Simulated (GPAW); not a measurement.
# Core-hole calculation of the Si K edge in SiO2 (Stishovite, P4_2/mnm), part 2 of 4

Aim: the dependence of the Si K near-edge features of SiO2 (Stishovite, P4_2/mnm) on volume.

GPAW 26.7.0; X-ray absorption from dipole matrix elements to empty bands, plane-wave PAW PBE.

So far. Step 2 (Ground state of the crystal): The mesh shows a gap of 5.64 eV, so the hole is first treated in a charged cell, without the excited electron.

## 4. Spectrum with FCH, Si atom 1

The holes are 5.0 Å apart. In GPAW the data set carries the hole's charge, so charge=0 means a charged cell and charge=-1 a neutral one. The excited electron is left out and a uniform background balances the charge. After the field has converged, empty bands are computed with the density fixed and the dipole matrix elements are summed.

The absorber has 4 O at 1.76 Å and 2 O at 1.81 Å (octahedral, site symmetry mmm).

The input, xas.py:

```python
import numpy as np
from ase import Atoms
from ase.parallel import parprint, paropen
from gpaw import GPAW, PW, FermiDirac, Mixer, MixerDif, setup_paths
from gpaw.test import gen
setup_paths.insert(0, '.')
gen('Si', name='fch1s', xcname='PBE', corehole=(1, 0, 1), write_xml=True)
from gpaw.mpi import world
world.barrier()

atoms = Atoms('Si4O8',
    cell=[[4.1773, 0, 2.6652],
     [0, 4.1773, 2.6652],
     [0, -4.1773, 2.6652]],
    scaled_positions=[[0.5, 0.25, 0.75],
     [0.5, 0.75, 0.25],
     [0, 0, 0],
     [0, 0.5, 0.5],
     [0.8059, 0.9441, 0.75],
     [0.8059, 0.4441, 0.25],
     [0.6941, 0, 0.3059],
     [0.6941, 0.5, 0.8059],
     [0.1941, 0.5559, 0.75],
     [0.1941, 0.0559, 0.25],
     [0.3059, 0, 0.6941],
     [0.3059, 0.5, 0.1941]],
    pbc=True)
atoms.calc = calc = GPAW(legacy_gpaw=True, mode=PW(500, force_complex_dtype=True), xc='PBE', setups={0: 'fch1s'},
    kpts={'size': (4, 4, 4), 'gamma': True}, occupations=FermiDirac(0.02),
    charge=0, mixer=Mixer(0.1, 5, 50), maxiter=150,
    convergence={'density': 0.0001, 'eigenstates': 1e-6}, txt='scf.txt')
energy = atoms.get_potential_energy() + calc.get_reference_energy()
ef = calc.get_fermi_level()
out = dict(energy=energy, fermi=ef, forces=atoms.get_forces().tolist())
parprint(f'all-electron energy {energy:.4f} eV, Fermi level {ef:.4f} eV')
ev = np.array([[calc.get_eigenvalues(k, s) for k in range(len(calc.get_ibz_k_points()))] for s in range(calc.get_number_of_spins())])
out['homo'], out['lumo'], out['counts'] = ev[ev < ef].max(), ev[ev > ef].min(), sorted(set((ev < ef).sum((0, 2)).tolist()))
out['filled'] = (ev[:, 0] < ef).sum(1).tolist()

from ase.units import Ha
from gpaw.xas import dipole_matrix_elements
nb = int(calc.get_number_of_electrons() / 2) + 58
top, nb = nb, nb + 8 + nb // 12
nscf = calc.fixed_density(kpts={'size': (6, 6, 6), 'gamma': True}, nbands=nb,
    convergence={'bands': top, 'eigenstates': 5e-3}, maxiter=60, txt='nscf.txt')
cell = atoms.cell.array
ops = [cell.T @ U.T @ np.linalg.inv(cell.T) for U in nscf.wfs.kd.symmetry.op_scc]
filled = [32]  # bands filled in the ground state, by spin
E = np.arange(-6, 34, 0.1)
fwhm = np.interp(E, [4, 25], [0.9, 3.5])
Y, X, zero, highest = 0, 0, 1e9, 1e9
for spin in range(nscf.get_number_of_spins()):
    wfs = nscf.wfs
    mine = wfs.bd.get_slice()  # this rank's bands
    A = dipole_matrix_elements(wfs.setups[0])
    eps = np.zeros((wfs.kd.nibzkpts, nb))
    d = np.zeros((3, A.shape[1], wfs.kd.nibzkpts, nb), complex)
    for kpt in wfs.kpt_u:
        if kpt.s == spin and 0 in kpt.P_ani:
            eps[kpt.k, mine] = kpt.eps_n * Ha
            d[:, :, kpt.k, mine] = (kpt.weight * wfs.nspins / 2) ** 0.5 * np.inner(A, kpt.P_ani[0])
    world.sum(eps)
    world.sum(d)
    T = np.einsum('amkn,bmkn->abkn', d, d.conj()).real
    T = sum(np.einsum('ai,ijkn,bj->abkn', R, T, R) for R in ops) / len(ops)
    empty = np.ones_like(eps, bool) & (np.arange(nb) >= filled[spin])
    zero, highest = min(zero, eps[empty].min()), min(highest, eps[:, top - 1].min())
    lines = [(eps, T, empty)] if spin == 0 else lines + [(eps, T, empty)]
for eps, T, empty in lines:
    f = np.einsum('aakn->akn', T).reshape(3, -1)
    x = eps.ravel() - zero
    w = np.interp(x, E, fwhm) / 2.35482
    g = np.exp(-0.5 * ((E[:, None] - x) / w) ** 2) / (w * (2 * np.pi) ** 0.5)
    Y = Y + (f * empty.ravel()) @ g.T
    X = X + (f * ~empty.ravel()) @ g.T
out.update(E=E.round(2).tolist(), xas=Y.tolist(), xes=X.tolist(), zero=zero, valid=highest - zero, nk=len(eps), nb=nb)
for i in range(0, len(E), 10):
    parprint(f'{E[i]:7.2f}', *(f'{v:10.3e}' for v in Y[:, i]))
import json
with paropen('out.json', 'w') as f:
    json.dump(out, f)
```

On the command line:

```console
$ OMP_NUM_THREADS=1 mpirun -n 4 gpaw python xas.py
```

Numbers of over 12 decimals in the logs are rounded to 6 here.

The program printed:

```text
Input parameters:
  convergence: {density: 0.0001,
                eigenstates: 1e-06}
  kpts: {gamma: True,
         size: (4, 4, 4)}
  maxiter: 150
  mixer: {backend: pulay,
          beta: 0.1,
          method: separate,
          nmaxold: 5,
          weight: 50}
  mode: {ecut: 500.0,
         force_complex_dtype: True,
         name: pw}
  occupations: {fixmagmom: False,
                name: fermi-dirac,
                width: 0.02}
  setups: {0: fch1s}
  xc: PBE

Initialize ...

[... PAW data sets ...]

Reference energy: -46010.787864  # eV

Spin-paired calculation

[... convergence settings ...]
Symmetries present (total): 4
  [... symmetry matrices ...]

64 k-points: 4 x 4 x 4 Monkhorst-Pack grid + [1/8,1/8,1/8]
18 k-points in the irreducible part of the Brillouin zone
       k-points in crystal coordinates                weights
   0:     0.00000000    0.00000000    0.00000000          1/64
   1:     0.25000000   -0.25000000   -0.25000000          2/64
   2:     0.25000000   -0.25000000    0.25000000          2/64
   3:     0.25000000    0.00000000    0.00000000          4/64
   4:     0.25000000    0.00000000    0.25000000          4/64
   5:     0.25000000    0.25000000   -0.25000000          2/64
   6:     0.25000000    0.25000000    0.00000000          4/64
   7:     0.25000000    0.25000000    0.25000000          2/64
   8:     0.50000000    0.00000000    0.00000000          2/64
   9:     0.50000000    0.00000000    0.25000000          8/64
          ...
  17:     0.50000000    0.50000000    0.50000000          1/64

Wave functions: Plane wave expansion
  Cutoff energy: 500.000 eV
  Number of coefficients (min, max): 2345, 2376
  Pulay-stress correction: 0.000000 eV/Ang^3 (de/decut=0.000000)
  Using FFTW library
  Wavefunction extrapolation:
    Improved wavefunction reuse through dual PAW basis

Occupation numbers: Fermi-Dirac:
  width: 0.0200  # eV

Eigensolver
   Davidson(niter=2)

Densities:
  Coarse grid: 27*27*27 grid
  Fine grid: 54*54*54 grid
  Total Charge: 1.000000

Density mixing:
  Method: separate
  Backend: pulay
  Linear mixing parameter: 0.1
  old densities: 5
  Width of damping distribution: 1.1
  Damping of long wavelength oscillations: 50

[... Hamiltonian set-up ...]
Number of atoms: 12
Number of atomic orbitals: 48
Number of bands in calculation: 43
Number of valence electrons: 64
Bands to converge: occupied

... initialized

Initializing position-dependent things.

Density initialized from atomic densities
Creating initial wave functions:
  43 bands from LCAO basis set

                  O

                Si
               O  O
           O O
         Si  Si
               O
          OO
         Si

Atomic positions and initial magnetic moments

Positions:
   0 Si     2.088650   -2.088650    3.997800    ( 0.0000,  0.0000,  0.0000)
   1 Si     2.088650    2.088650    3.997800    ( 0.0000,  0.0000,  0.0000)
   2 Si     0.000000    0.000000    0.000000    ( 0.0000,  0.0000,  0.0000)
   3 Si     0.000000    0.000000    2.665200    ( 0.0000,  0.0000,  0.0000)
   4 O      3.366486    0.810814    6.663000    ( 0.0000,  0.0000,  0.0000)
   5 O      3.366486    0.810814    3.997800    ( 0.0000,  0.0000,  0.0000)
   6 O      2.899464   -1.277836    2.665200    ( 0.0000,  0.0000,  0.0000)
   7 O      2.899464   -1.277836    5.330400    ( 0.0000,  0.0000,  0.0000)
   8 O      0.810814   -0.810814    3.997800    ( 0.0000,  0.0000,  0.0000)
   9 O      0.810814   -0.810814    1.332600    ( 0.0000,  0.0000,  0.0000)
  10 O      1.277836   -2.899464    2.665200    ( 0.0000,  0.0000,  0.0000)
  11 O      1.277836    1.277836    2.665200    ( 0.0000,  0.0000,  0.0000)

Unit cell:
           periodic     x           y           z      points  spacing
  1. axis:    yes    4.177300    0.000000    2.665200    27     0.1547
  2. axis:    yes    0.000000    4.177300    2.665200    27     0.1466
  3. axis:    yes    0.000000   -4.177300    2.665200    27     0.1466

  Lengths:   4.955111   4.955111   4.955111
  Angles:  114.922638  73.183773  73.183773

Effective grid spacing dv^(1/3) = 0.1678

iter:   1  -113.715065
iter:   2  -110.445174   -1.28  -0.80
iter:   3  -106.679398   -0.99  -0.90
iter:   4  -107.294854   -1.75  -1.29
iter:   5  -106.987193   -1.87  -1.53
iter:   6  -106.965826   -3.33  -2.24
iter:   7  -106.964767c  -4.24  -2.66
iter:   8  -106.964806c  -4.60  -2.89
iter:   9  -106.964520c  -5.00  -3.13
iter:  10  -106.964504c  -6.83c -3.58
iter:  11  -106.964495c  -6.05c -3.69
iter:  12  -106.964493c  -7.15c -4.03c

Converged after 12 iterations.

Dipole moment: (0.000000, -0.339840, 0.092765) |e|*Ang

Energy contributions relative to reference atoms: (reference = -46010.787864)

Kinetic:        +44.341747
Potential:      -48.818739
External:        +0.000000
XC:            -101.135339
Entropy (-ST):   -0.000000
Local:           -1.352162
SIC:             +0.000000
--------------------------
Free energy:   -106.964493
Extrapolated:  -106.964493

Showing only first 2 kpts
 Kpt  Band  Eigenvalues  Occupancy
  0    30      8.03395    2.00000
  0    31      8.82299    2.00000
  0    32     12.14391    0.00000
  0    33     15.25334    0.00000

  1    30      7.50363    2.00000
  1    31      7.64828    2.00000
  1    32     14.59536    0.00000
[...]
Fermi level: 9.85331

Gap: 3.321 eV
Transition (v -> c):
  (s=0, k=0, n=31, [0.00, 0.00, 0.00]) -> (s=0, k=0, n=32, [0.00, 0.00, 0.00])
No difference between direct/indirect transitions

Forces in eV/Ang:
  0 Si    0.00000    0.00000    0.00000
  1 Si    0.00000    0.00000    0.00000
  2 Si    0.00000    0.00000    1.74816
  3 Si    0.00000    0.00000   -1.74816
  4 O    -0.74561    0.74561   -0.00015
  5 O    -0.31303    0.31303    0.00014
  6 O    -0.60464   -0.60464    1.20647
  7 O    -0.60475   -0.60475   -1.20647
  8 O     0.74561   -0.74561   -0.00015
  9 O     0.31303   -0.31303    0.00014
 10 O     0.60464    0.60464    1.20647
 11 O     0.60475    0.60475   -1.20647
Scalar-relativistic atomic PBE calculation for Si (Silicon, Z=14)
Core hole in 1s state (1s occupation: 1.0)
450 radial gridpoints.
|------------------------------------------------|
|------------------------------------------------|
[... the atom generator's iteration count ...]

Energy contributions:
-------------------------
Kinetic:     +221.745190
XC:           -16.785200
Potential:   -426.372331
-------------------------
Total:       -221.412342

state      eigenvalue         ekin         rmax
-----------------------------------------------
1s^1.0 :   -71.206846    96.114624        0.072
2s^2.0 :    -6.491723    14.943914        0.433
2p^6.0 :    -4.995075    14.633345        0.356
3s^2.0 :    -0.832019     2.235437        1.584
3p^2.0 :    -0.528006     1.735896        1.752
-----------------------------------------------
(units: Bohr and Hartree)

Generating PAW setup
Kinetic energy of the core from tauc = 214.240136
Cutoffs:
rc(s)=2.000
rc(p)=2.000
rc(d)=2.000
rc(vbar)=1.800
rc(comp)=2.000
rc(nct)=2.000

Kinetic energy of the core states: 213.802523
Charge: 1.0
Core electrons: 9.0
Valence electrons: 4.0
Pseudo-core charge: 0.074419
Shape function alpha=2.500
Pseudo-electron charge 4.463919
state    eigenvalue         norm
--------------------------------
3s(2) :    -0.832019     1.189601
*s    :     0.167981
3p(2) :    -0.528006     1.005149
*p    :     0.471994
*d    :     0.000000
--------------------------------

Diagonalizing with gridspacing h=0.050

state   all-electron     PAW
-------------------------------
3s:      -0.832019    -0.832268
3p:      -0.528006    -0.528057
*d:                   -0.145245
*f:                   -0.019937
-------------------------------
all-electron energy -46117.7524 eV, Fermi level 9.8533 eV
[...]
31.00  3.320e-06  3.320e-06  3.211e-06
  32.00  3.172e-06  3.172e-06  2.973e-06
  33.00  2.966e-06  2.966e-06  2.807e-06
```

Wall time 33 s (4 MPI ranks of AMD EPYC 9R14 (Zen 4), shared host); peak memory 0.33 GiB.

The Si K spectrum, Si atom 1, full core hole (charged cell) (energy from the lowest empty level; intensity scaled to a mean of 1 over the first 20 eV; polarised curves are means over the symmetry-equivalent atoms):

```
E (eV)  isotropic  ε ⊥ c  ε ∥ c
  -2.0       0.00   0.00   0.00
  -1.5       0.00   0.00   0.00
  -1.0       0.00   0.00   0.00
  -0.5       0.00   0.00   0.00
   0.0       0.01   0.01   0.00
   0.5       0.02   0.03   0.01
   1.0       0.07   0.09   0.02
   1.5       0.11   0.15   0.03
   2.0       0.10   0.14   0.03
   2.5       0.06   0.08   0.02
   3.0       0.46   0.60   0.19
   3.5       1.98   2.47   1.01
   4.0       3.23   3.80   2.08
   4.5       3.52   4.10   2.36
   5.0       3.98   4.85   2.23
   5.5       4.42   5.29   2.68
   6.0       3.83   3.96   3.58
   6.5       2.61   1.83   4.18
   7.0       1.70   0.69   3.73
   7.5       1.14   0.47   2.49
   8.0       0.94   0.54   1.74
   8.5       0.92   0.59   1.59
   9.0       0.88   0.65   1.35
   9.5       0.84   0.75   1.04
  10.0       0.80   0.77   0.86
  10.5       0.73   0.68   0.82
  11.0       0.65   0.57   0.83
  11.5       0.59   0.48   0.81
  12.0       0.52   0.41   0.72
  12.5       0.44   0.35   0.61
  13.0       0.40   0.32   0.54
  13.5       0.39   0.32   0.52
  14.0       0.39   0.32   0.52
  14.5       0.38   0.32   0.51
  15.0       0.37   0.32   0.48
  15.5       0.35   0.30   0.44
  16.0       0.34   0.30   0.41
  16.5       0.32   0.30   0.36
  17.0       0.32   0.32   0.31
  17.5       0.32   0.35   0.27
  18.0       0.34   0.38   0.25
  18.5       0.36   0.42   0.24
  19.0       0.39   0.46   0.26
  19.5       0.42   0.49   0.28
  20.0       0.43   0.50   0.30
  20.5       0.44   0.50   0.31
  21.0       0.44   0.49   0.33
  21.5       0.44   0.48   0.34
  22.0       0.43   0.47   0.35
  22.5       0.42   0.46   0.35
  23.0       0.42   0.45   0.35
  23.5       0.41   0.44   0.36
  24.0       0.42   0.44   0.37
  24.5       0.42   0.44   0.39
  25.0       0.43   0.44   0.41
  25.5       0.44   0.45   0.43
  26.0       0.45   0.45   0.44
  26.5       0.44   0.45   0.43
  27.0       0.43   0.44   0.42
```

Main maxima below 24 eV (height): 5.5 eV (4.42). A K edge sees empty p states on the absorber.

The hole costs E(hole) − E(ground) = 1844.53 eV, and the lowest empty level of the hole cell on the spectrum's mesh lies at 12.14 eV, which puts the zero at 1856.67 eV. One term is added: -14.97 eV, since the hole is spin-paired here and a spin-polarised one costs that much less in the free atom (computed apart). The photon energy is then 1841.70 eV. The tabulated edge of the element is 1839 eV. The functional and the charged cell's background leave an error of a few eV in such absolute values.

## 5. Supercell without a hole, the energy reference

The cell changes for the next run, so it gets a reference energy of its own.

The cell differs from the one that the last finished run ended in (a 4.955 → 4.854 Å, b 4.955 → 4.854 Å, c 4.955 → 4.854 Å).

The input, scf.py:

```python
import numpy as np
from ase import Atoms
from ase.parallel import parprint, paropen
from gpaw import GPAW, PW, FermiDirac, Mixer, MixerDif, setup_paths
from gpaw.test import gen
setup_paths.insert(0, '.')
gen('Si', name='nch1s', xcname='PBE', corehole=(1, 0, 0), write_xml=True)
from gpaw.mpi import world
world.barrier()

atoms = Atoms('Si4O8',
    cell=[[4.09202505, 0, 2.6107929],
     [0, 4.09202505, 2.6107929],
     [0, -4.09202505, 2.6107929]],
    scaled_positions=[[0.5, 0.25, 0.75],
     [0.5, 0.75, 0.25],
     [0, 0, 0],
     [0, 0.5, 0.5],
     [0.8059, 0.9441, 0.75],
     [0.8059, 0.4441, 0.25],
     [0.6941, 0, 0.3059],
     [0.6941, 0.5, 0.8059],
     [0.1941, 0.5559, 0.75],
     [0.1941, 0.0559, 0.25],
     [0.3059, 0, 0.6941],
     [0.3059, 0.5, 0.1941]],
    pbc=True)
atoms.calc = calc = GPAW(legacy_gpaw=True, mode=PW(500, force_complex_dtype=True), xc='PBE', setups={0: 'nch1s'},
    kpts={'size': (4, 4, 4), 'gamma': True}, occupations=FermiDirac(0.02),
    charge=0, mixer=Mixer(0.1, 5, 50), maxiter=150,
    convergence={'density': 0.0001, 'eigenstates': 1e-6}, txt='scf.txt')
energy = atoms.get_potential_energy() + calc.get_reference_energy()
ef = calc.get_fermi_level()
out = dict(energy=energy, fermi=ef, forces=atoms.get_forces().tolist())
parprint(f'all-electron energy {energy:.4f} eV, Fermi level {ef:.4f} eV')
ev = np.array([[calc.get_eigenvalues(k, s) for k in range(len(calc.get_ibz_k_points()))] for s in range(calc.get_number_of_spins())])
out['homo'], out['lumo'], out['counts'] = ev[ev < ef].max(), ev[ev > ef].min(), sorted(set((ev < ef).sum((0, 2)).tolist()))
out['filled'] = (ev[:, 0] < ef).sum(1).tolist()
import json
with paropen('out.json', 'w') as f:
    json.dump(out, f)
```

On the command line:

```console
$ OMP_NUM_THREADS=1 mpirun -n 4 gpaw python scf.py
```

The program printed:

```text
Input parameters:
  convergence: {density: 0.0001,
                eigenstates: 1e-06}
  kpts: {gamma: True,
         size: (4, 4, 4)}
  maxiter: 150
  mixer: {backend: pulay,
          beta: 0.1,
          method: separate,
          nmaxold: 5,
          weight: 50}
  mode: {ecut: 500.0,
         force_complex_dtype: True,
         name: pw}
  occupations: {fixmagmom: False,
                name: fermi-dirac,
[...]
3s(2) :    -0.397334     1.109262
*s    :     0.602666
3p(2) :    -0.149969     1.005769
*p    :     0.850031
*d    :     0.000000
--------------------------------

Diagonalizing with gridspacing h=0.050

state   all-electron     PAW
-------------------------------
3s:      -0.397334    -0.397486
3p:      -0.149969    -0.150100
*d:                    0.031888
*f:                    0.068154
-------------------------------
all-electron energy -47961.3227 eV, Fermi level 11.1059 eV
[key lines of the parts left out:]
Converged after 17 iterations.
Dipole moment: (-0.000000, -0.000000, -0.000000) |e|*Ang
Free energy:    -89.127030
Fermi level: 11.10593
```

The job ended after 14 s (4 MPI ranks; peak memory 0.23 GiB).

Reference energy: -47961.323 eV with the cores included.

## 6. Spectrum with FCH, Si atom 1

Shorter bonds are expected to push antibonding states and scattering resonances up, and longer ones down; the cell is scaled to test that.

Changed against the first core-hole run: volume scale from 1 to 0.94.

Changes to xas.py since step 4:

```diff
@@ -11,5 +11,5 @@
 atoms = Atoms('Si4O8',
-    cell=[[4.1773, 0, 2.6652],
-     [0, 4.1773, 2.6652],
-     [0, -4.1773, 2.6652]],
+    cell=[[4.09202505, 0, 2.6107929],
+     [0, 4.09202505, 2.6107929],
+     [0, -4.09202505, 2.6107929]],
     scaled_positions=[[0.5, 0.25, 0.75],
@@ -41,3 +41,3 @@
 from gpaw.xas import dipole_matrix_elements
-nb = int(calc.get_number_of_electrons() / 2) + 58
+nb = int(calc.get_number_of_electrons() / 2) + 55
 top, nb = nb, nb + 8 + nb // 12
```

On the command line:

```console
$ OMP_NUM_THREADS=1 mpirun -n 4 gpaw python xas.py
```

The program printed:

```text
Input parameters:
  convergence: {density: 0.0001,
                eigenstates: 1e-06}
  kpts: {gamma: True,
         size: (4, 4, 4)}
  maxiter: 150
  mixer: {backend: pulay,
          beta: 0.1,
          method: separate,
          nmaxold: 5,
          weight: 50}
  mode: {ecut: 500.0,
         force_complex_dtype: True,
         name: pw}
  occupations: {fixmagmom: False,
                name: fermi-dirac,
[...]
*p    :     0.471994
*d    :     0.000000
--------------------------------

Diagonalizing with gridspacing h=0.050

state   all-electron     PAW
-------------------------------
3s:      -0.832019    -0.832268
3p:      -0.528006    -0.528057
*d:                   -0.145245
*f:                   -0.019937
-------------------------------
all-electron energy -46117.9375 eV, Fermi level 10.7303 eV
[...]
32.00  3.284e-06  3.284e-06  3.183e-06
  33.00  3.052e-06  3.052e-06  2.902e-06
[key lines of the parts left out:]
Converged after 14 iterations.
Dipole moment: (-0.000000, -0.374013, 0.091321) |e|*Ang
Free energy:   -107.149664
Fermi level: 10.73033
```

It took 35 s on 4 MPI ranks; peak memory 0.33 GiB.

```
E (eV)  first run  this run
  -2.0       0.00      0.00
  -1.0       0.00      0.00
   0.0       0.01      0.01
   1.0       0.07      0.08
   2.0       0.10      0.12
   3.0       0.46      0.79
   4.0       3.23      3.44
   5.0       3.98      3.82
   6.0       3.83      3.35
   7.0       1.70      1.49
   8.0       0.94      0.98
   9.0       0.88      0.85
  10.0       0.80      0.79
  11.0       0.65      0.67
  12.0       0.52      0.55
  13.0       0.40      0.44
  14.0       0.39      0.43
  15.0       0.37      0.39
  16.0       0.34      0.35
  17.0       0.32      0.33
  18.0       0.34      0.35
  19.0       0.39      0.40
  20.0       0.43      0.44
  21.0       0.44      0.45
  22.0       0.43      0.44
  23.0       0.42      0.42
  24.0       0.42      0.41
  25.0       0.43      0.43
```

Against the first run the r.m.s. difference is 10 %. The highest intensity below 16 eV goes from 5.5 eV (4.42) to 5.4 eV (4.08).

The photon energy of the zero moves by +0.63 eV.

(Continued in part 3 of 4.)

[Banner, clock and machine lines of the logs are left out without a mark of their own.]

[Logs are printed without paths, hosts, clocks, repeated set-up lines and the standing remarks that a program may print on its own settings, such as how far it seeks lower states.]

[Hosts, paths, dates, database ids (printed as entryN), source tags and the programs' standing remarks are cut or masked in the printed files.]

[Lists of maxima count a maximum above −3 eV only where it reaches 4 % of the highest in the window and stands out from its surroundings by 2 % of it (1.5 % where it reaches 55 %); shoulders and weaker maxima are passed over, and of the rest the first, up to two pre-edge ones and the few strongest are named.]
